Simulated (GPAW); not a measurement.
# A Re chain with one bond drawn out by 0.6 Å: converging a transmission, part 3 of 3

Aim: the cheapest settings that leave the conductance of a Re chain with one bond drawn out by 0.6 Å unchanged.

GPAW 26.7.0; GPAW LCAO, PAW setups; Landauer transmission from Green's functions with principal layers (ASE), zero bias.

So far, transmission at the Fermi level (one spin): 3.22 in steps 2, 10, 12, 13 and 14.

## (16) Varying the grid spacing

run.py reads:

```python
import json
import numpy as np
from ase import Atoms
from ase.transport.calculators import TransportCalculator
from gpaw import GPAW, FermiDirac
from gpaw.lcao.tools import get_lcao_hamiltonian
from scipy.linalg import eigh

# The junction with lead layers at both ends, along the third cell vector
device = Atoms(
    ['Re', 'Re', 'Re', 'Re', 'Re', 'Re', 'Re', 'Re', 'Re', 'Re', 'Re', 'Re', 'Re', 'Re'],
    positions=[
        [4.50000, 4.50000, 1.12500],
        [4.50000, 4.50000, 3.37500],
        [4.50000, 4.50000, 5.62500],
        [4.50000, 4.50000, 7.87500],
        [4.50000, 4.50000, 10.12500],
        [4.50000, 4.50000, 12.37500],
        [4.50000, 4.50000, 14.62500],
        [4.50000, 4.50000, 17.47500],
        [4.50000, 4.50000, 19.72500],
        [4.50000, 4.50000, 21.97500],
        [4.50000, 4.50000, 24.22500],
        [4.50000, 4.50000, 26.47500],
        [4.50000, 4.50000, 28.72500],
        [4.50000, 4.50000, 30.97500]],
    cell=[[9.0, 0.0, 0.0], [0.0, 9.0, 0.0], [0.0, 0.0, 32.1]],
    pbc=True)

# One principal layer of the lead: the first 5 atoms of the device
lead = Atoms(
    ['Re', 'Re', 'Re', 'Re', 'Re'],
    positions=[
        [4.50000, 4.50000, 1.12500],
        [4.50000, 4.50000, 3.37500],
        [4.50000, 4.50000, 5.62500],
        [4.50000, 4.50000, 7.87500],
        [4.50000, 4.50000, 10.12500]],
    cell=[[9.0, 0.0, 0.0], [0.0, 9.0, 0.0], [0.0, 0.0, 11.25]],
    pbc=True)

settings = dict(mode='lcao', basis='szp(dzp)', xc='LDA', h=0.14,
                occupations=FermiDirac(0.1), maxiter=250,
                mixer=dict(beta=0.1, nmaxold=8, weight=100.0),
                convergence=dict(density=0.0001))
energies = np.arange(-2, 2 + 1e-9, 0.05)
eta = 0.0001
n1, n2 = 1, 1
# k and -k transmit alike, so half of the mesh across the current serves
mesh = [(i, j) for i in range(n1) for j in range(n2) if (i, j) <= (-i % n1, -j % n2)]
weights = np.array([1 if (i, j) == (-i % n1, -j % n2) else 2 for i, j in mesh]) / (n1 * n2)

# [... helper functions left out ...]
fermi_lead = ground_state(lead, (1, 1, 10), 'lead.txt')
fermi_device = ground_state(device, (1, 1, 3), 'device.txt')
# [... loop over the mesh left out, but for ...]
        # Shift the lead onto the potential of the device's first layer
        shift = ((H[:, 0, 0] - H0[:, 0, 0]) / S0[0, 0]).real.mean()
# [...]
kT = 8.617333e-5 * 300
bias = [0.1, 0.2, 0.5, 1.0, 1.5, 2.0]
# [... integrals and printing left out ...]
```

On the command line:

```bash
> OMP_NUM_THREADS=1 OPENBLAS_NUM_THREADS=1 python run.py
```

The log of the run:

```text
basis functions: device 210, principal layer 75
Fermi level: lead -3.2339 eV, device -3.2541 eV; lead shifted by 0.0091 eV
largest coupling past the next layer 1.63e-06 eV, largest misfit of the first layer 0.178 eV
  E-E_F (eV)   T (one spin)  [channel counts left out]
    -2.000    1.5862e+00
    -1.950    1.6165e+00
    -1.900    1.6476e+00
[...]
1.950    2.0684e+00
     2.000    1.8649e+00
conductance at 300 K: 3.2221 G0 a cell; thermopower -2.566 uV/K
current from the zero-bias T(E) at 0.1 V: 24.961 uA
current from the zero-bias T(E) at 0.2 V: 49.896 uA
current from the zero-bias T(E) at 0.5 V: 124.09 uA
current from the zero-bias T(E) at 1.0 V: 241.33 uA
current from the zero-bias T(E) at 1.5 V: 348.47 uA
current from the zero-bias T(E) at 2.0 V: 446.53 uA
```

Wall time 4.4 min (1 thread of Intel Xeon Platinum 8488C (Sapphire Rapids), shared host); peak memory 3.4 GiB.

One spin. Transmission, zone mean against energy, zero at the Fermi level:

energy (eV), transmission, zone mean and a bar from the least value:
```
   -2.000       1.59 
   -1.800       1.71 ##
   -1.600       1.82 ####
   -1.400       1.92 #####
   -1.200       2.02 #######
   -1.000       2.27 ###########
   -0.800       2.50 ###############
   -0.600       2.63 #################
   -0.400       2.74 ###################
   -0.200       2.98 #######################
    0.000       3.22 ###########################
    0.200       3.40 ##############################
    0.250       3.41 ##############################
    0.400       3.26 ############################
    0.600       2.94 ######################
    0.800       2.72 ###################
    1.000       2.51 ###############
    1.200       2.44 ##############
    1.400       2.44 ##############
    1.600       2.41 ##############
    1.800       2.25 ###########
    2.000       1.86 #####
```

The conductance equals that of the base run to 0.2 %.

## (17) Convergence in the grid spacing

The runs and the base run on one axis.

This step: convergence of the conductance (GPAW 26.7.0).

The conductance stays at 3.22 G₀ for grid spacing from 0.14 to 0.3 Å.

## (18) Varying the periods in a principal layer

A principal layer must be long enough that orbitals couple only to the neighbouring layers.

This step: GPAW LCAO, PAW setups; Landauer transmission from Green's functions with principal layers (ASE), zero bias (GPAW 26.7.0).

run.py: that of step 16 with these lines changed.

```diff
@@ -29,5 +29,5 @@
 
-# One principal layer of the lead: the first 5 atoms of the device
+# One principal layer of the lead: the first 3 atoms of the device
 lead = Atoms(
-    ['Re', 'Re', 'Re', 'Re', 'Re'],
+    ['Re', 'Re', 'Re'],
     positions=[
@@ -35,9 +35,7 @@
         [4.50000, 4.50000, 3.37500],
-        [4.50000, 4.50000, 5.62500],
-        [4.50000, 4.50000, 7.87500],
-        [4.50000, 4.50000, 10.12500]],
-    cell=[[9.0, 0.0, 0.0], [0.0, 9.0, 0.0], [0.0, 0.0, 11.25]],
+        [4.50000, 4.50000, 5.62500]],
+    cell=[[9.0, 0.0, 0.0], [0.0, 9.0, 0.0], [0.0, 0.0, 6.75]],
     pbc=True)
 
-settings = dict(mode='lcao', basis='szp(dzp)', xc='LDA', h=0.14,
+settings = dict(mode='lcao', basis='szp(dzp)', xc='LDA', h=0.2,
                 occupations=FermiDirac(0.1), maxiter=250,
@@ -53,3 +51,3 @@
 # [... helper functions left out ...]
-fermi_lead = ground_state(lead, (1, 1, 10), 'lead.txt')
+fermi_lead = ground_state(lead, (1, 1, 17), 'lead.txt')
 fermi_device = ground_state(device, (1, 1, 3), 'device.txt')
```

The log of the run:

```text
basis functions: device 210, principal layer 45
Fermi level: lead -3.2303 eV, device -3.2534 eV; lead shifted by 0.0064 eV
largest coupling past the next layer 5.03e-02 eV, largest misfit of the first layer 0.055 eV
  E-E_F (eV)   T (one spin)  [channel counts left out]
    -2.000    2.1119e+00
    -1.950    2.1397e+00
    -1.900    2.1695e+00
    -1.850    2.2010e+00
    -1.800    2.2354e+00
    -1.750    2.3523e+00
    -1.700    2.2691e+00
    -1.650    2.3017e+00
    -1.600    2.3283e+00
    -1.550    2.3529e+00
    -1.500    2.3764e+00
    -1.450    2.3994e+00
    -1.400    2.4222e+00
    -1.350    2.4449e+00
    -1.300    2.4676e+00
    -1.250    2.4903e+00
[...]
1.650    2.6921e+00
     1.700    2.6943e+00
     1.750    2.6574e+00
     1.800    2.6016e+00
     1.850    2.5755e+00
     1.900    2.5282e+00
     1.950    2.4380e+00
     2.000    2.1932e+00
conductance at 300 K: 3.639 G0 a cell; thermopower -3.089 uV/K
current from the zero-bias T(E) at 0.1 V: 28.178 uA
current from the zero-bias T(E) at 0.2 V: 56.22 uA
current from the zero-bias T(E) at 0.5 V: 135.29 uA
current from the zero-bias T(E) at 1.0 V: 266.64 uA
current from the zero-bias T(E) at 1.5 V: 390.83 uA
current from the zero-bias T(E) at 2.0 V: 505.99 uA
```

Wall time 79 s (1 thread); peak memory 1.2 GiB.

Numbers from this step:

```
conductance                                    : 3.639 G₀
largest coupling past the next principal layer : 0.05028 eV
largest misfit of the first principal layer    : 0.05518 eV
shift that aligns the lead                     : 0.006415 eV
basis functions of a principal layer           : 45
transmission at the Fermi level (one spin)     : 3.644
```

One spin. Transmission, zone mean against energy, zero at the Fermi level:

```csv
energy (eV),"transmission, zone mean"
-2.00,2.11
-1.90,2.17
-1.80,2.24
-1.70,2.27
-1.55,2.35
-1.45,2.40
-1.35,2.44
-1.25,2.49
-1.15,2.54
-1.05,2.67
-0.90,2.89
-0.80,2.97
-0.70,3.05
-0.60,3.09
-0.50,3.13
-0.40,3.19
-0.35,3.21
-0.25,2.54
-0.15,3.34
-0.05,3.57
0.00,3.64
0.05,3.71
0.15,3.90
0.25,3.82
0.40,3.69
0.50,3.51
0.60,3.36
0.70,3.24
0.80,3.13
0.90,3.03
1.05,2.86
1.15,2.83
1.25,2.83
1.35,2.82
1.45,2.81
1.55,2.77
1.70,2.69
1.80,2.60
1.90,2.53
2.00,2.19
```

Not self-consistent under bias; the bias window is split evenly. Current through one cell, from the zero-bias transmission against bias:

```
bias (V)  current through one cell, from the zero-bias transmission (mA)
   0.100                                                          0.0282
   0.200                                                          0.0562
   0.500                                                           0.135
   1.000                                                           0.267
   1.500                                                           0.391
   2.000                                                           0.506
```

The conductance, 3.64 G₀, lies 13 % above that of the base run. Couplings past the next layer reach 0.050 eV, too large to drop without error; the matrix elements of the cell's first layer differ from the bulk lead's by up to 0.055 eV. That layer keeps its own values in the calculation, and only beyond it is the lead taken as perfect.

## (19) Varying the periods in a principal layer

run.py: that of step 18 with these lines changed.

```diff
@@ -29,5 +29,5 @@
 
-# One principal layer of the lead: the first 3 atoms of the device
+# One principal layer of the lead: the first 4 atoms of the device
 lead = Atoms(
-    ['Re', 'Re', 'Re'],
+    ['Re', 'Re', 'Re', 'Re'],
     positions=[
@@ -35,4 +35,5 @@
         [4.50000, 4.50000, 3.37500],
-        [4.50000, 4.50000, 5.62500]],
-    cell=[[9.0, 0.0, 0.0], [0.0, 9.0, 0.0], [0.0, 0.0, 6.75]],
+        [4.50000, 4.50000, 5.62500],
+        [4.50000, 4.50000, 7.87500]],
+    cell=[[9.0, 0.0, 0.0], [0.0, 9.0, 0.0], [0.0, 0.0, 9.0]],
     pbc=True)
@@ -51,3 +52,3 @@
 # [... helper functions left out ...]
-fermi_lead = ground_state(lead, (1, 1, 17), 'lead.txt')
+fermi_lead = ground_state(lead, (1, 1, 13), 'lead.txt')
 fermi_device = ground_state(device, (1, 1, 3), 'device.txt')
```

The log of the run:

```text
basis functions: device 210, principal layer 60
Fermi level: lead -3.2350 eV, device -3.2534 eV; lead shifted by 0.0099 eV
largest coupling past the next layer 1.07e-03 eV, largest misfit of the first layer 0.078 eV
  E-E_F (eV)   T (one spin)  [channel counts left out]
    -2.000    1.5878e+00
    -1.950    1.6179e+00
    -1.900    1.6487e+00
    -1.850    1.6796e+00
    -1.800    1.7100e+00
    -1.750    1.7393e+00
    -1.700    1.7672e+00
    -1.650    1.7939e+00
    -1.600    1.8196e+00
    -1.550    1.8447e+00
    -1.500    1.8694e+00
    -1.450    1.8940e+00
    -1.400    1.9188e+00
    -1.350    1.9437e+00
    -1.300    1.9688e+00
    -1.250    1.9941e+00
[...]
1.650    2.3919e+00
     1.700    2.3579e+00
     1.750    2.3095e+00
     1.800    2.2443e+00
     1.850    2.2050e+00
     1.900    2.1462e+00
     1.950    2.0552e+00
     2.000    1.8633e+00
conductance at 300 K: 3.2184 G0 a cell; thermopower -2.527 uV/K
current from the zero-bias T(E) at 0.1 V: 24.933 uA
current from the zero-bias T(E) at 0.2 V: 49.846 uA
current from the zero-bias T(E) at 0.5 V: 124.03 uA
current from the zero-bias T(E) at 1.0 V: 241.29 uA
current from the zero-bias T(E) at 1.5 V: 348.45 uA
current from the zero-bias T(E) at 2.0 V: 446.51 uA
```

It took 79 s on 1 thread; peak memory 1.2 GiB.

This step gave:

| Item | Value |
| --- | --- |
| conductance | 3.218 G₀ |
| thermopower | -2.527 μV/K |
| largest coupling past the next principal layer | 0.001073 eV |
| largest misfit of the first principal layer | 0.07811 eV |
| shift that aligns the lead | 0.009920 eV |
| basis functions of a principal layer | 60 |
| transmission at the Fermi level (one spin) | 3.219 |

One spin. The transmission, zone mean by energy, zero at the Fermi level:

```csv
energy (eV),"transmission, zone mean"
-2.00,1.59
-1.85,1.68
-1.70,1.77
-1.60,1.82
-1.45,1.89
-1.30,1.97
-1.15,2.04
-1.05,2.18
-0.90,2.41
-0.75,2.54
-0.60,2.63
-0.50,2.67
-0.35,2.79
-0.20,2.98
-0.05,3.16
0.00,3.22
0.05,3.27
0.20,3.40
0.25,3.41
0.35,3.34
0.50,3.09
0.60,2.94
0.75,2.77
0.90,2.62
1.05,2.46
1.15,2.44
1.30,2.44
1.45,2.44
1.60,2.41
1.70,2.36
1.85,2.20
2.00,1.86
```

Not self-consistent under bias; the bias window is split evenly. The current through one cell, from the zero-bias transmission by bias:

```csv
bias (V),"current through one cell, from the zero-bias transmission (μA)"
0.100,24.9
0.200,49.8
0.500,124
1.000,241
1.500,348
2.000,447
```

The conductance equals that of the base run to 0.2 %. Couplings past the next layer reach 0.0011 eV, small enough to drop; the matrix elements of the cell's first layer differ from the bulk lead's by up to 0.078 eV. That layer keeps its own values in the calculation, and only beyond it is the lead taken as perfect.

## (20) Periods in a principal layer

run.py: that of step 19 with these lines changed.

```diff
@@ -29,5 +29,5 @@
 
-# One principal layer of the lead: the first 4 atoms of the device
+# One principal layer of the lead: the first 6 atoms of the device
 lead = Atoms(
-    ['Re', 'Re', 'Re', 'Re'],
+    ['Re', 'Re', 'Re', 'Re', 'Re', 'Re'],
     positions=[
@@ -36,4 +36,6 @@
         [4.50000, 4.50000, 5.62500],
-        [4.50000, 4.50000, 7.87500]],
-    cell=[[9.0, 0.0, 0.0], [0.0, 9.0, 0.0], [0.0, 0.0, 9.0]],
+        [4.50000, 4.50000, 7.87500],
+        [4.50000, 4.50000, 10.12500],
+        [4.50000, 4.50000, 12.37500]],
+    cell=[[9.0, 0.0, 0.0], [0.0, 9.0, 0.0], [0.0, 0.0, 13.5]],
     pbc=True)
@@ -52,3 +54,3 @@
 # [... helper functions left out ...]
-fermi_lead = ground_state(lead, (1, 1, 13), 'lead.txt')
+fermi_lead = ground_state(lead, (1, 1, 9), 'lead.txt')
 fermi_device = ground_state(device, (1, 1, 3), 'device.txt')
```

The log of the run:

```text
basis functions: device 210, principal layer 90
Fermi level: lead -3.2368 eV, device -3.2534 eV; lead shifted by 0.0049 eV
largest coupling past the next layer 5.62e-15 eV, largest misfit of the first layer 0.337 eV
  E-E_F (eV)   T (one spin)  [channel counts left out]
    -2.000    1.5862e+00
    -1.950    1.6169e+00
    -1.900    1.6484e+00
[...]
1.950    2.0704e+00
     2.000    1.8497e+00
conductance at 300 K: 3.2212 G0 a cell; thermopower -2.532 uV/K
current from the zero-bias T(E) at 0.1 V: 24.954 uA
current from the zero-bias T(E) at 0.2 V: 49.881 uA
current from the zero-bias T(E) at 0.5 V: 124.05 uA
current from the zero-bias T(E) at 1.0 V: 241.34 uA
current from the zero-bias T(E) at 1.5 V: 348.44 uA
current from the zero-bias T(E) at 2.0 V: 446.49 uA
```

Elapsed: 87 s, on 1 thread; peak memory 1.3 GiB.

One spin. The transmission, zone mean by energy, zero at the Fermi level:

```
energy (eV)  transmission, zone mean
      -2.00                     1.59
      -1.85                     1.68
      -1.70                     1.77
      -1.60                     1.82
      -1.45                     1.90
      -1.30                     1.97
      -1.15                     2.04
      -1.05                     2.18
      -0.90                     2.41
      -0.75                     2.54
      -0.60                     2.63
      -0.50                     2.67
      -0.35                     2.79
      -0.20                     2.98
      -0.05                     3.17
       0.00                     3.22
       0.05                     3.28
       0.20                     3.40
       0.25                     3.41
       0.35                     3.34
       0.50                     3.09
       0.60                     2.94
       0.75                     2.77
       0.90                     2.62
       1.05                     2.46
       1.15                     2.44
       1.30                     2.44
       1.45                     2.44
       1.60                     2.41
       1.70                     2.36
       1.85                     2.22
       2.00                     1.85
```

The conductance equals that of the base run to 0.2 %. Couplings past the next layer reach 5.6e-15 eV, small enough to drop; the matrix elements of the cell's first layer differ from the bulk lead's by up to 0.34 eV. That layer keeps its own values in the calculation, and only beyond it is the lead taken as perfect.

## (21) Convergence in the periods in a principal layer

The runs and the base run on one axis.

This step: convergence of the conductance (GPAW 26.7.0).

The conductance by periods in a principal layer:

```csv
periods in a principal layer,conductance (G₀)
3.00,3.64
4.00,3.22
5.00,3.22
6.00,3.22
```

## (22) What came out

```
conductance at the base settings                         : 3.22 G₀
range over the k-points along the junction cell (1 to 6) : 3.22 to 3.23 G₀
range over the energy step (0.0125 to 0.2 eV)            : 3.21 to 3.22 G₀
range over the grid spacing (0.14 to 0.3 Å)              : 3.22 to 3.22 G₀
range over the periods in a principal layer (3 to 6)     : 3.22 to 3.64 G₀
```

At the base settings the conductance, averaged at 300 K, is 3.22 G₀. In the k-points along the junction cell, no value tried moves the conductance by 3 %. In the energy step, no value tried moves the conductance by 3 %. In the grid spacing, no value tried moves the conductance by 3 %. In the periods in a principal layer, 4 already gives the conductance within 3 % of the finest value tried; currents at finite bias may need more. Over the ranges tried, the periods in a principal layer moves it most, counted as a ratio. The geometry was built from estimated bond lengths and not relaxed, so the numbers describe this model structure. The run had no spin polarisation, so a magnetic state, which chains and small molecules with open shells often have, wasn't tested. Spin-orbit coupling is left out, which matters for the heavy atoms here. An evenly spaced straight chain is an idealisation: free chains tend to dimerise, zigzag or, where a band edge lies near the Fermi level, turn magnetic. The currents use the zero-bias T(E) throughout, which holds only while the bias is small against the distance to the nearest feature.

[Logs are printed without paths, hosts, clocks, repeated set-up lines and the standing remarks that a program may print on its own settings, such as how far it seeks lower states.]

[Hosts, paths, dates, database ids (printed as entryN), source tags and the programs' standing remarks are cut or masked in the printed files.]
